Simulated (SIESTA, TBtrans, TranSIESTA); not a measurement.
# Transport through two Pt(111) faces with their outer planes 3.7 Å apart, part 4 of 5

Wanted: T(E) and the current-voltage curve of two Pt(111) faces with their outer planes 3.7 Å apart. The current runs along the third cell vector; the first and last atoms are layers of the leads.

SIESTA 5.4.2, TranSIESTA 5.4.2 and TBtrans 5.4.2; PBE, numerical atomic orbitals (SZP), PseudoDojo norm-conserving files converted to PSML; Green functions with half-infinite leads (the session's first sound run).

So far, transmission at the Fermi level: step 4 (transmission at zero bias) 0.423; step 6 (bias 0.25 V) 0.381. Also open channels of the lead: step 4 1.72.

## Step 7: The open system under bias, bias 0.5 V

This step: PBE, numerical atomic orbitals (SZP), PseudoDojo norm-conserving files converted to PSML; open system by non-equilibrium Green functions (TranSIESTA 5.4.2).

The bias moves on to 0.5 V from the last converged density.

The input, DEV.fdf:

```
SystemLabel DEV
NumberOfAtoms 12
NumberOfSpecies 1
%block ChemicalSpeciesLabel
  1 78 Pt
%endblock ChemicalSpeciesLabel
LatticeConstant 1.0 Ang
%block LatticeVectors
  2.807214 0.000000 0.000000
  1.403607 2.431119 0.000000
  0.000000 0.000000 28.912886
%endblock LatticeVectors
AtomicCoordinatesFormat Ang
%block AtomicCoordinatesAndAtomicSpecies
  0.000000 0.000000 1.146040 1
  1.403607 0.810373 3.438121 1
  2.807214 1.620746 5.730201 1
  0.000000 0.000000 8.022282 1
  1.403607 0.810373 10.314363 1
  2.807214 1.620746 12.606443 1
  0.000000 0.000000 16.306443 1
  1.403607 0.810373 18.598524 1
  2.807214 1.620746 20.890604 1
  0.000000 0.000000 23.182685 1
  1.403607 0.810373 25.474765 1
  2.807214 1.620746 27.766846 1
%endblock AtomicCoordinatesAndAtomicSpecies
XC.Functional GGA
XC.Authors PBE
PAO.BasisSize SZP
PAO.EnergyShift 0.01 Ry
PAO.SplitNorm 0.15
Mesh.Cutoff 300 Ry
ElectronicTemperature 300 K
Spin non-polarized
MaxSCFIterations 120
SCF.MustConverge true
SCF.DM.Tolerance 0.002
SCF.H.Tolerance 0.03 eV
TS.SCF.DM.Tolerance 0.0001
TS.SCF.H.Tolerance 3.675e-04 Ry
SCF.Mixer.Method Pulay
SCF.Mixer.Weight 0.05
SCF.Mixer.History 4
WriteMullikenPop 1
%block kgrid.MonkhorstPack
  10 0 0 0.0
  0 10 0 0.0
  0 0 2 0.0
%endblock kgrid.MonkhorstPack
%block TS.Elecs
  Left
  Right
%endblock TS.Elecs
%block TS.Elec.Left
  HS ELEC.TSHS
  DM-init bulk
  chemical-potential Left
  semi-inf-direction -A3
  electrode-position 1
  bulk true
  Eta 0.0001 eV
  Out-of-core true
  tbt.Out-of-core false
%endblock TS.Elec.Left
%block TS.Elec.Right
  HS ELEC.TSHS
  DM-init bulk
  chemical-potential Right
  semi-inf-direction +A3
  electrode-position end -1
  bulk true
  Eta 0.0001 eV
  Out-of-core true
  tbt.Out-of-core false
%endblock TS.Elec.Right
%block TS.ChemPots
  Left
  Right
%endblock TS.ChemPots
%block TS.ChemPot.Left
  mu V/2
  contour.eq
    begin
      C-Left
      T-Left
    end
%endblock TS.ChemPot.Left
%block TS.Contour.C-Left
  part circle
  from -120.0 eV + V/2 to -10 kT + V/2
  points 40
  method g-legendre
%endblock TS.Contour.C-Left
%block TS.Contour.T-Left
  part tail
  from prev to inf
  points 10
  method g-fermi
%endblock TS.Contour.T-Left
%block TS.ChemPot.Right
  mu -V/2
  contour.eq
    begin
      C-Right
      T-Right
    end
%endblock TS.ChemPot.Right
%block TS.Contour.C-Right
  part circle
  from -120.0 eV - V/2 to -10 kT - V/2
  points 40
  method g-legendre
%endblock TS.Contour.C-Right
%block TS.Contour.T-Right
  part tail
  from prev to inf
  points 10
  method g-fermi
%endblock TS.Contour.T-Right
TS.Elecs.Neglect.Principal true
TS.Contours.Eq.Pole 2.5 eV
%block TS.Contours.nEq
  neq
%endblock TS.Contours.nEq
%block TS.Contour.nEq.neq
  part line
  from -|V|/2 - 5 kT to |V|/2 + 5 kT
  delta 0.02 eV
  method mid-rule
%endblock TS.Contour.nEq.neq
Diag.ParallelOverK true
SaveElectrostaticPotential true
DM.UseSaveDM true
SolutionMethod transiesta
TS.Voltage 0.5 eV
TS.SCF.dQ.Converge false
TS.Contours.nEq.Eta 0.005 eV
```

Launch:

```
> OMP_NUM_THREADS=1 mpirun -n 4 siesta DEV.fdf > main.scf0.5.out
```

What it wrote:

```text
[...]
initatomlists: Number of atoms, orbitals, and projectors:     12   156   384
siesta: k-grid: Number of k-points = 116
ts: Voltage                                         =    0.5000 Volts
Attempting to read DM, EDM from TSDE file... Succeeded...
InitMesh: MESH = 30 x 30 x 320 = 288000
[...]
iscf     Eharris(eV)        E_KS(eV)     FreeEng(eV)     dDmax    Ef(eV) dHmax(eV)
[...]
ts-scf:   48   -49969.461502   -49969.461138   -49969.461138  0.000036 -3.434565  0.009340
ts-q:   107.440    53.440     0.562    53.440     0.558  0.721E-03
[...]
ts-scf:   50   -49969.460165   -49969.460894   -49969.460894  0.000135 -3.434565  0.005737
ts-q:   107.440    53.440     0.562    53.440     0.558  0.107E-03
ts-scf:   51   -49969.460431   -49969.460732   -49969.460732  0.000092 -3.434565  0.004242
[...]
SCF Convergence by DM+H criterion
max |DM_out - DM_in|         :     0.0000918050
max |H_out - H_in|      (eV) :     0.0042420733
     Q(TS) - Q(dev)          :     0.0001069108
SCF cycle converged after 51 iterations
Total charge                  [Q]  :    216.00011
Excess charge                [dQ]  :  1.06911E-04
siesta:         Total =  -42626.200834
siesta:         Fermi =      -3.434565
Job completed
```

Elapsed: 3.1 min, on 4 MPI ranks of Arm Neoverse V1, shared host; peak memory 0.75 GiB.

Electrostatic, planar mean. The potential energy less that at 0 V, bias 0.5 V by z:

z (Å), potential energy less that at 0 V, bias 0.5 V (eV) and a bar from the least value:
```
        0      0.250 ##############################
        1      0.250 ##############################
        2      0.250 ##############################
        3      0.250 ##############################
        4      0.250 ##############################
        5      0.249 ##############################
        6      0.249 ##############################
        7      0.238 #############################
        8      0.234 #############################
        9      0.205 ###########################
       10      0.217 ############################
       11      0.203 ###########################
       12      0.208 ############################
       13      0.212 ############################
       14      0.090 ####################
       15     -0.109 #########
       16     -0.210 ###
       17     -0.208 ###
       18     -0.214 ##
       19     -0.223 ##
       20     -0.210 ###
       21     -0.231 #
       22     -0.248 
       23     -0.254 
       24     -0.252 
       25     -0.252 
       26     -0.252 
       27     -0.252 
       28     -0.252
```

The open region is not held to a fixed charge; it ends 1.1e-4 electron over neutrality, which is small. Between means over 1.5 Å inside either lead (below z = 12.6 and above 16.3 Å) the potential energy changes by 83.2 % of the bias.

## Step 8: Transmission and current under bias, bias 0.5 V

This step: PBE, numerical atomic orbitals (SZP), PseudoDojo norm-conserving files converted to PSML; open system by non-equilibrium Green functions (TBtrans 5.4.2).

The input, TBT.fdf:

```
TS.Voltage 0.5 eV
%block TBT.k
  18 0 0 0.0
  0 18 0 0.0
  0 0 1 0.0
%endblock TBT.k
%block TBT.Contour.line
  from -1.02 eV to 1.02 eV
  delta 0.04 eV
  method mid-rule
%endblock TBT.Contour.line
TBT.T.Bulk true
TBT.DOS.Gf true
TBT.T.Eig 0
TBT.Elecs.Eta 0.0001 eV
%include DEV.fdf
```

Launch:

```
> OMP_NUM_THREADS=1 mpirun -n 4 tbtrans TBT.fdf > main.tbt0.5.out
```

What it wrote:

```text
[set-up: chosen lines alone; mixer, timer, moment and ruler lines and repeats of a warning are left out throughout]
                           *  WELCOME TO TBtrans  *
reinit: Reading from file TBT.fdf
reinit: System Label: DEV
tbt: Number of transport k-points = 164
tbt: Electronic temperature (reference)             =  300.0000 K
tbt: Voltage                                        =    0.5000 Volts
tbt:           >> Electrodes <<
tbt: >> Left
tbt:   Chemical shift                               =    0.250000 eV
[...]
tbt:   Chemical shift                               =   -0.250000 eV
tbt:   Electronic temperature                       =  300.000000 K
tbt:   Electrode self-energy imaginary Eta          =  0.1000E-03 eV
ts:              >> TBtrans contour <<
 Left principal cell is perfect!
 Right principal cell is perfect!
Region (6): [A]-device
  [ 4 -- 9 ]
  [ 1 -- 3 ]
  [ 4 -- 5 ]
  [ 10 -- 12 ]
  [ 8 -- 9 ]
Region (4): [TRI] device region
tbt: [memory] sum of electrode and sparse: 2.507 MB
tbt: Estimated file size of DEV.TBT.nc: 5.082 MB
[...]
Currents (ensure entire Fermi function window):
Left -> Right, V [V] / I [A]: 0.500000     V / 0.729126E-05 A
Left -> Right, V [V] / P [W]: 0.500000     V / -.203677E-05 W
```

Run time: 20 s. Hardware: 4 MPI ranks; peak memory 0.22 GiB.

One spin; bias 0.5 V. Transmission against energy, zero at the mean Fermi level:

```
energy (eV)  transmission
     -1.000         0.390
     -0.920         0.403
     -0.800         0.473
     -0.720         0.530
     -0.680         0.538
     -0.600         0.526
     -0.520         0.499
     -0.440         0.472
     -0.320         0.483
     -0.240         0.488
     -0.160         0.474
     -0.040         0.392
      0.000         0.391
      0.040         0.374
      0.160         0.287
      0.240         0.267
      0.320         0.265
      0.440         0.254
      0.520         0.262
      0.600         0.268
      0.720         0.268
      0.800         0.257
      0.920         0.261
      1.000         0.262
```

The current is 14.6 μA for both spins, so I/V is 0.376 G0. TBtrans prints one spin, half of that. By hand: Landauer's sum over the window from -0.25 to 0.25 eV: T at five even points is 0.482, 0.442, 0.391, 0.298, 0.266, Simpson's rule gives a mean of 0.374, and I ≈ 77.48 µS × 0.374 × 0.5 V = 14.5 μA, with sharp Fermi edges.

## Step 9: Self-consistent junction under bias, bias 0.75 V

This step: PBE, numerical atomic orbitals (SZP), PseudoDojo norm-conserving files converted to PSML; open system by non-equilibrium Green functions (TranSIESTA 5.4.2).

The bias moves on to 0.75 V from the last converged density.

Changes to DEV.fdf since step 7:

```diff
@@ -135,3 +135,3 @@
 SolutionMethod transiesta
-TS.Voltage 0.5 eV
+TS.Voltage 0.75 eV
 TS.SCF.dQ.Converge false
```

Launch:

```
> OMP_NUM_THREADS=1 mpirun -n 4 siesta DEV.fdf > main.scf0.75.out
```

What it wrote:

```text
[...]
initatomlists: Number of atoms, orbitals, and projectors:     12   156   384
siesta: k-grid: Number of k-points = 116
ts: Voltage                                         =    0.7500 Volts
Attempting to read DM, EDM from TSDE file... Succeeded...
InitMesh: MESH = 30 x 30 x 320 = 288000
[...]
iscf     Eharris(eV)        E_KS(eV)     FreeEng(eV)     dDmax    Ef(eV) dHmax(eV)
[...]
ts-scf:   45   -49969.378686   -49969.378084   -49969.378084  0.000075 -3.434565  0.005272
ts-q:   107.441    53.440     0.562    53.440     0.557  0.383E-03
[...]
ts-scf:   47   -49969.376918   -49969.377557   -49969.377557  0.000132 -3.434565  0.011051
ts-q:   107.441    53.440     0.562    53.440     0.557  0.280E-03
ts-scf:   48   -49969.378945   -49969.378159   -49969.378159  0.000065 -3.434565  0.002800
[...]
SCF Convergence by DM+H criterion
max |DM_out - DM_in|         :     0.0000651635
max |H_out - H_in|      (eV) :     0.0028002515
     Q(TS) - Q(dev)          :     0.0002798760
SCF cycle converged after 48 iterations
Total charge                  [Q]  :    216.00028
Excess charge                [dQ]  :  2.79876E-04
siesta:         Total =  -42626.118261
siesta:         Fermi =      -3.434565
Job completed
```

Wall time 3 min (4 MPI ranks); peak memory 0.75 GiB.

Electrostatic, planar mean. Table of potential energy less that at 0 V, bias 0.75 V by z:

```
z (Å)  potential energy less that at 0 V, bias 0.75 V (eV)
    0                                                0.375
    1                                                0.375
    2                                                0.375
    3                                                0.375
    4                                                0.375
    5                                                0.375
    6                                                0.375
    7                                                0.360
    8                                                0.361
    9                                                0.316
   10                                                0.340
   11                                                0.315
   12                                                0.318
   13                                                0.319
   14                                                0.138
   15                                               -0.160
   16                                               -0.315
   17                                               -0.314
   18                                               -0.324
   19                                               -0.337
   20                                               -0.316
   21                                               -0.348
   22                                               -0.366
   23                                               -0.376
   24                                               -0.375
   25                                               -0.376
   26                                               -0.376
   27                                               -0.377
   28                                               -0.377
```

The open region is not held to a fixed charge; it ends 2.8e-4 electron over neutrality, which is small. Between means over 1.5 Å inside either lead (below z = 12.6 and above 16.3 Å) the potential energy changes by 84.4 % of the bias.

## Step 10: Transmission and current under bias, bias 0.75 V

This step: PBE, numerical atomic orbitals (SZP), PseudoDojo norm-conserving files converted to PSML; open system by non-equilibrium Green functions (TBtrans 5.4.2).

Changes to TBT.fdf since step 8:

```diff
@@ -1,2 +1,2 @@
-TS.Voltage 0.5 eV
+TS.Voltage 0.75 eV
 %block TBT.k
```

Launch:

```
> OMP_NUM_THREADS=1 mpirun -n 4 tbtrans TBT.fdf > main.tbt0.75.out
```

What it wrote:

```text
[set-up: chosen lines alone; mixer, timer, moment and ruler lines and repeats of a warning are left out throughout]
                           *  WELCOME TO TBtrans  *
reinit: Reading from file TBT.fdf
reinit: System Label: DEV
tbt: Number of transport k-points = 164
tbt: Electronic temperature (reference)             =  300.0000 K
tbt: Voltage                                        =    0.7500 Volts
tbt:           >> Electrodes <<
tbt: >> Left
tbt:   Chemical shift                               =    0.375000 eV
[...]
tbt:   Chemical shift                               =   -0.375000 eV
tbt:   Electronic temperature                       =  300.000000 K
tbt:   Electrode self-energy imaginary Eta          =  0.1000E-03 eV
ts:              >> TBtrans contour <<
 Left principal cell is perfect!
 Right principal cell is perfect!
Region (6): [A]-device
  [ 4 -- 9 ]
  [ 1 -- 3 ]
  [ 4 -- 5 ]
  [ 10 -- 12 ]
  [ 8 -- 9 ]
Region (4): [TRI] device region
tbt: [memory] sum of electrode and sparse: 2.507 MB
tbt: Estimated file size of DEV.TBT.nc: 5.082 MB
[...]
Currents (ensure entire Fermi function window):
Left -> Right, V [V] / I [A]: 0.750000     V / 0.100743E-04 A
Left -> Right, V [V] / P [W]: 0.750000     V / -.411578E-05 W
```

The job ended after 21 s (4 MPI ranks; peak memory 0.19 GiB).

One spin; bias 0.75 V. Transmission against energy, zero at the mean Fermi level:

energy (eV), transmission and a bar from the least value:
```
   -1.000      0.355 ###########
   -0.920      0.419 #################
   -0.880      0.444 ####################
   -0.800      0.479 #######################
   -0.720      0.482 ########################
   -0.640      0.546 ##############################
   -0.600      0.534 #############################
   -0.520      0.501 #########################
   -0.440      0.461 #####################
   -0.360      0.413 #################
   -0.320      0.418 #################
   -0.240      0.390 ##############
   -0.160      0.396 ###############
   -0.120      0.393 ##############
   -0.040      0.345 ##########
    0.000      0.354 ###########
    0.040      0.349 ##########
    0.120      0.313 ######
    0.160      0.304 ######
    0.240      0.278 ###
    0.320      0.271 ##
    0.360      0.267 ##
    0.440      0.263 #
    0.520      0.256 #
    0.600      0.253 
    0.640      0.249 
    0.720      0.255 #
    0.800      0.256 #
    0.880      0.257 #
    0.920      0.257 #
    1.000      0.261 #
```

The current is 20.1 μA for both spins, so I/V is 0.347 G0. TBtrans prints one spin, half of that. By hand: Landauer's sum over the window from -0.375 to 0.375 eV: T at five even points is 0.418, 0.399, 0.354, 0.301, 0.265, Simpson's rule gives a mean of 0.349, and I ≈ 77.48 µS × 0.349 × 0.75 V = 20.3 μA, with sharp Fermi edges.

## Step 11: Transmission and current under bias, bias 1 V

The self-consistent run for this step, of the same form as before, is left out; it ended after 46 cycles with 2.7e-4 electron out of balance.

Changes to TBT.fdf since step 10:

```diff
@@ -1,2 +1,2 @@
-TS.Voltage 0.75 eV
+TS.Voltage 1.0 eV
 %block TBT.k
```

Launch:

```
> OMP_NUM_THREADS=1 mpirun -n 4 tbtrans TBT.fdf > main.tbt1.out
```

What it wrote:

```text
[set-up: chosen lines alone; mixer, timer, moment and ruler lines and repeats of a warning are left out throughout]
                           *  WELCOME TO TBtrans  *
reinit: Reading from file TBT.fdf
reinit: System Label: DEV
tbt: Number of transport k-points = 164
tbt: Electronic temperature (reference)             =  300.0000 K
tbt: Voltage                                        =    1.0000 Volts
tbt:           >> Electrodes <<
tbt: >> Left
tbt:   Chemical shift                               =    0.500000 eV
[...]
tbt:   Chemical shift                               =   -0.500000 eV
tbt:   Electronic temperature                       =  300.000000 K
tbt:   Electrode self-energy imaginary Eta          =  0.1000E-03 eV
ts:              >> TBtrans contour <<
 Left principal cell is perfect!
 Right principal cell is perfect!
Region (6): [A]-device
  [ 4 -- 9 ]
  [ 1 -- 3 ]
  [ 4 -- 5 ]
  [ 10 -- 12 ]
  [ 8 -- 9 ]
Region (4): [TRI] device region
tbt: [memory] sum of electrode and sparse: 2.507 MB
tbt: Estimated file size of DEV.TBT.nc: 5.082 MB
[...]
Currents (ensure entire Fermi function window):
Left -> Right, V [V] / I [A]:  1.00000     V / 0.131673E-04 A
Left -> Right, V [V] / P [W]:  1.00000     V / -.723554E-05 W
```

Run time: 20 s. Hardware: 4 MPI ranks; peak memory 0.22 GiB.

One spin; bias 1 V. Table of transmission by energy, zero at the mean Fermi level:

```
energy (eV)  transmission
     -1.000         0.406
     -0.920         0.447
     -0.880         0.419
     -0.800         0.460
     -0.720         0.487
     -0.680         0.493
     -0.640         0.461
     -0.600         0.456
     -0.520         0.478
     -0.440         0.503
     -0.360         0.411
     -0.320         0.396
     -0.240         0.340
     -0.160         0.318
     -0.120         0.333
     -0.040         0.320
      0.000         0.317
      0.040         0.310
      0.120         0.320
      0.160         0.323
      0.240         0.307
      0.320         0.293
      0.360         0.277
      0.440         0.268
      0.520         0.251
      0.600         0.254
      0.640         0.249
      0.720         0.251
      0.800         0.259
      0.880         0.257
      0.920         0.257
      1.000         0.257
```

The current is 26.3 μA for both spins, so I/V is 0.340 G0. TBtrans prints one spin, half of that.

(Continued in part 5 of 5.)

[Logs are printed without paths, hosts, clocks, repeated set-up lines and the standing remarks that a program may print on its own settings, such as how far it seeks lower states.]

[Hosts, paths, dates, database ids (printed as entryN), source tags and the programs' standing remarks are cut or masked in the printed files.]

[The hand estimate by Mott's formula is printed only where it lies within 25 % of the full integral.]
